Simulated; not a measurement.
# Magnetoresistance across the layers: Pt(100) / 2 Fe(100) / 1 Pt(100) / 2 Fe(100) / Pt(100), part 2 of 2

Aim: conductance with parallel and antiparallel films against the spacer's thickness, first Pt(100) / 2 Fe(100) / 1 Pt(100) / 2 Fe(100) / Pt(100).

unnamed code; plane-wave DFT, PBE, PAW files, collinear spin; ballistic transport by layer matching (Landauer), zero bias; PAW set soft_1.

So far, junction conductance per cell (G₀): step 2 (parallel, 1-layer spacer) 0.567; step 3 (other starting moments, alignment antiparallel) 0.402; step 6 (Pt(100) / 2 Fe(100) / 2 Pt(100) / 2 Fe(100) / Pt(100), spacer …) 0.510. Also lead conductance per cell (G₀): 2.05 in steps 2, 3 and 6.

In doubt: warnings of the run leave room for a lower electronic state (steps 2, 6), so energies may not be the lowest and differences between runs may mislead.

### 7. Antiparallel, 2-layer spacer, spacer layers 2, alignment antiparallel

Input file input.yaml:

```yaml
crystal:
  lattice:
    - [2.7731313745, 0.0, 0.0]
    - [0.0, 2.7731313745, 0.0]
    - [0.0, 0.0, 25.7345479708]
  atoms:
    - { symbol: Pt, position: [0.0, 0.0, 0.0380985903] }
    - { symbol: Pt, position: [0.5, 0.5, 0.1142957709] }
    - { symbol: Pt, position: [0.0, 0.0, 0.1904929516] }
    - { symbol: Pt, position: [0.5, 0.5, 0.2666901322] }
    - { symbol: Fe, position: [0.0, 0.0, 0.3345422467], spin: 3.0 }
    - { symbol: Fe, position: [0.5, 0.5, 0.3940492952], spin: 3.0 }
    - { symbol: Pt, position: [0.0, 0.0, 0.4619014097] }
    - { symbol: Pt, position: [0.5, 0.5, 0.5380985903] }
    - { symbol: Fe, position: [0.0, 0.0, 0.6059507048], spin: -3.0 }
    - { symbol: Fe, position: [0.5, 0.5, 0.6654577533], spin: -3.0 }
    - { symbol: Pt, position: [0.0, 0.0, 0.7333098678] }
    - { symbol: Pt, position: [0.5, 0.5, 0.8095070484] }
    - { symbol: Pt, position: [0.0, 0.0, 0.8857042291] }
    - { symbol: Pt, position: [0.5, 0.5, 0.9619014097] }
magnetization:
  spin_polarized: true
kpoints:
  mp_grid: { grid: [15, 15, 1] }
hamiltonian:
  xc: pbe
  pseudopotentials: { kind: paw, paw: { folder: soft_1 } }
scf:
  occupations: { method: fermi_dirac, width: 0.05 }
output:
  transmission:
    leads: [[0, 1]]
    kmesh: [22, 22]
    e_range: [-0.27, 0.27]
    de: 0.036
  write_potential: true
  write_density: true
  volumetric_format: npy
```

Command:

```sh
dft run input.yaml --threads 8 --pin off --max-ram 15360MiB --backend cpu --events-out ev --progress --plain --runs-dir out
```

The job ended after 3.5 min (8 threads of Intel Xeon at 2.70GHz, shared host; peak memory 2.5 GiB).

This step gave:

| Quantity | Value |
| --- | --- |
| free energy | -143169.6841 eV |
| energy at zero smearing | -143169.6088 eV |
| absolute magnetization | 12.95 μB |
| step of the lead's potential | 19.5 meV |
| ballistic conductance of the lead | 2.07e15 S/m² |
| estimated errors of the lead's conductance | 0, 7.5, 3.2 % (band edges, k-mesh, distance from neutral) |
| lead conductance per cell | 2.052 G₀ |
| conductance of the junction | 3.76e14 S/m² |
| junction conductance per cell | 0.3734 G₀ |
| estimated errors of the junction's conductance | 0.7, 0.4, 9.4, 16, 1 % (energy step, band edges, k-mesh, leads' steps, distance from neutral) |
| area resistance that the stack adds (contact term taken off, spin by spin) | 2.174 fΩ m² |

Per spin. Table of transmission, zone mean by energy, zero at the Fermi level:

```
energy (eV)   T up  T down
     -0.270  0.443   0.443
     -0.234  0.440   0.440
     -0.198  0.456   0.456
     -0.162  0.440   0.440
     -0.126  0.392   0.394
     -0.090  0.379   0.380
     -0.054  0.393   0.397
     -0.018  0.387   0.388
      0.018  0.361   0.361
      0.054  0.369   0.370
      0.090  0.362   0.362
      0.126  0.354   0.354
      0.162  0.333   0.332
      0.198  0.327   0.327
      0.234  0.358   0.358
      0.270  0.362   0.362
```

The conductance of the junction is 3.8e14 S/m², 27 % under the 5.1e14 S/m² of the last finished run.

### 8. Magnetoresistance, 2-layer spacer

This step: plane-wave DFT, PBE, PAW files, collinear spin; ballistic transport by layer matching (Landauer), zero bias; (parallel - antiparallel) / antiparallel conductance; PAW set soft_1.

Numbers from this step:

- parallel: 5.14e14
- antiparallel: 3.76e14
- magnetoresistance: 36.61 %

Parallel films pass 0.514 and antiparallel ones 0.376×10¹⁵ S/m², a magnetoresistance of 37 %: one spin passes both films easily only when they are parallel.

### 9. Coupling energy, 2-layer spacer

This step: plane-wave DFT, PBE, PAW files, collinear spin; ballistic transport by layer matching (Landauer), zero bias; (E parallel - E antiparallel) / 2A, printed in mJ/m^2; PAW set soft_1.

Numbers from this step:

| Property | Result |
| --- | --- |
| E parallel less E antiparallel | 0.02447 eV |
| coupling of the two films | 25.49 mJ/m² |

The antiparallel state lies lower, by 24 meV per cell.

### 10. Parallel, 3-layer spacer, spacer layers 3

The spacer grows to 3 layers, parallel moments first.

This step: plane-wave DFT, PBE, PAW files, collinear spin; ballistic transport by layer matching (Landauer), zero bias; PAW set soft_1.

System of this step: Pt(100) / 2 Fe(100) / 3 Pt(100) / 2 Fe(100) / Pt(100). The cell holds 16 atoms: 12 Pt and 4 Fe. Cell: a = 2.773 Å, b = 2.773 Å, c = 29.656 Å, α = 90.0°, β = 90.0°, γ = 90.0°. It derives from Pt and Fe. Regions: lead, 9 atoms (9 Pt); films, 7 atoms (4 Fe and 3 Pt). The structure is stacked along c, and the current runs across the ab planes.

input.yaml, the sections that differ from step 7:

```yaml
crystal:
  lattice:
    - [2.7731313745, 0.0, 0.0]
    - [0.0, 2.7731313745, 0.0]
    - [0.0, 0.0, 29.6563479708]
  atoms:
    - { symbol: Pt, position: [0.0, 0.0, 0.0330603755] }
    - { symbol: Pt, position: [0.5, 0.5, 0.0991811265] }
    - { symbol: Pt, position: [0.0, 0.0, 0.1653018775] }
    - { symbol: Pt, position: [0.5, 0.5, 0.2314226285] }
    - { symbol: Fe, position: [0.0, 0.0, 0.2903018775], spin: 3.0 }
    - { symbol: Fe, position: [0.5, 0.5, 0.3419396245], spin: 3.0 }
    - { symbol: Pt, position: [0.0, 0.0, 0.4008188735] }
    - { symbol: Pt, position: [0.5, 0.5, 0.4669396245] }
    - { symbol: Pt, position: [0.0, 0.0, 0.5330603755] }
    - { symbol: Fe, position: [0.5, 0.5, 0.5919396245], spin: 3.0 }
    - { symbol: Fe, position: [0.0, 0.0, 0.6435773715], spin: 3.0 }
    - { symbol: Pt, position: [0.5, 0.5, 0.7024566205] }
    - { symbol: Pt, position: [0.0, 0.0, 0.7685773715] }
    - { symbol: Pt, position: [0.5, 0.5, 0.8346981225] }
    - { symbol: Pt, position: [0.0, 0.0, 0.9008188735] }
    - { symbol: Pt, position: [0.5, 0.5, 0.9669396245] }
# magnetization, kpoints, hamiltonian, scf, output: as in step 7
```

The job ended after 3.3 min (8 threads; peak memory 3 GiB; 18 min of CPU time).

This step gave:

```yaml
free_energy: -168219.0525 eV
energy_at_zero_smearing: -168218.9587 eV
fermi_energy: 22.33 eV
magnetization: 13.01 μB
absolute_magnetization: 13.50 μB
step_of_the_lead_s_potential: 10.1 meV
lead_conductance_per_cell: 2.051 G₀
conductance_of_the_junction: 5.04e14 S/m²
junction_conductance_per_cell: 0.5003 G₀
estimated_errors_of_the_junction_s_conductance: 0, 0.1, 7.8, 9.9, 1.6 % (energy step, band edges, k-mesh, leads' steps, distance from neutral)
area_resistance_that_the_stack_adds_contact_term_taken_off_spin_by_spin: 1.427 fΩ m²
```

Per spin. Transmission, zone mean against energy, zero at the Fermi level:

| energy (eV) | T up | T down |
| --- | --- | --- |
| -0.270 | 0.933 | 0.253 |
| -0.234 | 0.897 | 0.296 |
| -0.198 | 0.900 | 0.311 |
| -0.162 | 0.916 | 0.310 |
| -0.126 | 0.876 | 0.287 |
| -0.090 | 0.808 | 0.335 |
| -0.054 | 0.702 | 0.350 |
| -0.018 | 0.656 | 0.347 |
| 0.018 | 0.646 | 0.324 |
| 0.054 | 0.628 | 0.309 |
| 0.090 | 0.623 | 0.339 |
| 0.126 | 0.617 | 0.344 |
| 0.162 | 0.613 | 0.333 |
| 0.198 | 0.631 | 0.343 |
| 0.234 | 0.652 | 0.382 |
| 0.270 | 0.665 | 0.397 |

The conductance of the junction is 5.0e14 S/m², 34 % over the 3.8e14 S/m² of the last finished run.

### 11. Antiparallel, 3-layer spacer, spacer layers 3, alignment antiparallel

input.yaml: that of step 10 with these lines changed.

```diff
@@ -15,4 +15,4 @@
     - { symbol: Pt, position: [0.0, 0.0, 0.5330603755] }
-    - { symbol: Fe, position: [0.5, 0.5, 0.5919396245], spin: 3.0 }
-    - { symbol: Fe, position: [0.0, 0.0, 0.6435773715], spin: 3.0 }
+    - { symbol: Fe, position: [0.5, 0.5, 0.5919396245], spin: -3.0 }
+    - { symbol: Fe, position: [0.0, 0.0, 0.6435773715], spin: -3.0 }
     - { symbol: Pt, position: [0.5, 0.5, 0.7024566205] }
```

It took 4.6 min on 8 threads; peak memory 3.2 GiB; 28 min of CPU time.

Numbers from this step:

```yaml
free_energy: -168219.0527 eV
energy_at_zero_smearing: -168218.9603 eV
absolute_magnetization: 13.11 μB
step_of_the_lead_s_potential: 8.4 meV
estimated_errors_of_the_lead_s_conductance: 0, 7.4, 2.9 % (band edges, k-mesh, distance from neutral)
lead_conductance_per_cell: 2.058 G₀
conductance_of_the_junction: 3.90e14 S/m²
junction_conductance_per_cell: 0.3868 G₀
estimated_errors_of_the_junction_s_conductance: 0.5, 0.9, 9, 10, 0.6 % (energy step, band edges, k-mesh, leads' steps, distance from neutral)
area_resistance_that_the_stack_adds_contact_term_taken_off_spin_by_spin: 2.084 fΩ m²
```

Per spin. The transmission, zone mean by energy, zero at the Fermi level:

| energy (eV) | T up | T down |
| --- | --- | --- |
| -0.270 | 0.387 | 0.388 |
| -0.234 | 0.379 | 0.381 |
| -0.198 | 0.420 | 0.420 |
| -0.162 | 0.435 | 0.435 |
| -0.126 | 0.403 | 0.406 |
| -0.090 | 0.414 | 0.415 |
| -0.054 | 0.417 | 0.432 |
| -0.018 | 0.371 | 0.372 |
| 0.018 | 0.384 | 0.385 |
| 0.054 | 0.373 | 0.374 |
| 0.090 | 0.423 | 0.422 |
| 0.126 | 0.399 | 0.398 |
| 0.162 | 0.384 | 0.383 |
| 0.198 | 0.357 | 0.356 |
| 0.234 | 0.360 | 0.360 |
| 0.270 | 0.371 | 0.370 |

The conductance of the junction is 3.9e14 S/m², 23 % under the 5.0e14 S/m² of the last finished run.

### 12. Cost and result by level

Times are for 8 threads of Intel Xeon at 2.70GHz, shared host. The series side by side:

```
no.  spacer layers     alignment  conductance of the junction (S/m²)  magnetization (μB)     time  memory (GiB)
  1              1      parallel                             5.71e14               12.44  2.7 min           2.4
  2              1  antiparallel                             4.05e14            -1.40e-5  3.7 min           2.5
  3              2      parallel                             5.14e14               12.80  3.2 min           2.4
  4              2  antiparallel                             3.76e14            -2.31e-6  3.5 min           2.5
  5              3      parallel                             5.04e14               13.01  3.3 min           3.0
  6              3  antiparallel                             3.90e14             3.71e-5  4.6 min           3.2
```

### 13. Magnetoresistance, 3-layer spacer

This step: plane-wave DFT, PBE, PAW files, collinear spin; ballistic transport by layer matching (Landauer), zero bias; (parallel - antiparallel) / antiparallel conductance; PAW set soft_1.

This step gave:

```yaml
parallel: 5.04e14
antiparallel: 3.90e14
magnetoresistance: 29.35 %
```

Parallel films pass 0.504 and antiparallel ones 0.390×10¹⁵ S/m², a magnetoresistance of 29 %: one spin passes both films easily only when they are parallel.

### 14. Coupling energy, 3-layer spacer

This step: plane-wave DFT, PBE, PAW files, collinear spin; ballistic transport by layer matching (Landauer), zero bias; (E parallel - E antiparallel) / 2A, printed in mJ/m^2; PAW set soft_1.

Numbers from this step:

- E parallel less E antiparallel: 0.001558 eV
- coupling of the two films: 1.623 mJ/m²

The antiparallel state lies lower, by 1.6 meV per cell.

### 15. Magnetoresistance against the spacer

This step: plane-wave DFT, PBE, PAW files, collinear spin; ballistic transport by layer matching (Landauer), zero bias; against the spacer's thickness; PAW set soft_1.

Magnetoresistance against spacer:

```
spacer (layers)  magnetoresistance (%)
          1.000                   40.8
          2.000                   36.6
          3.000                   29.3
```

### 16. Coupling against the spacer

Table of coupling of the two films by spacer:

```csv
spacer (layers),coupling of the two films (mJ/m²)
1.000,58.0
2.000,25.5
3.000,1.62
```

### 17. Results

| Item | Value |
| --- | --- |
| magnetoresistance, 1 spacer layers | 40.8 % |
| magnetoresistance, 2 spacer layers | 36.6 % |
| magnetoresistance, 3 spacer layers | 29.3 % |
| E parallel less E antiparallel, 1 spacer layers | 55.7 meV |
| E parallel less E antiparallel, 2 spacer layers | 24.5 meV |
| E parallel less E antiparallel, 3 spacer layers | 1.56 meV |

What this shows: The ballistic magnetoresistance lies between 29 and 41 % over these spacers. The energy difference changes sign 0 times along the series. The cell repeats, so the films also couple across the lead, and with one k-point along the stack and this mesh differences under about 1 meV aren't converged. Interfaces are ideal and not relaxed. Spin-orbit coupling is left out, which matters for Pt. One magnetic start was tried for each arrangement, and the two spins conduct in parallel without mixing. The program's error estimates for the conductances, leads' steps apart, run from 6.3 to 9.7 %. The program's estimate of the error from the leads' steps alone runs to 81 %, although the steps are small; only longer leads would test it. Fe(100) is compressed by 3.3 % in plane to fit Pt(100), at its own atomic volume.

[Logs are printed without paths, hosts, clocks, repeated set-up lines and the standing remarks that a program may print on its own settings, such as how far it seeks lower states.]

[Hosts, paths, dates, database ids (printed as entryN), source tags and the programs' standing remarks are cut or masked in the printed files.]
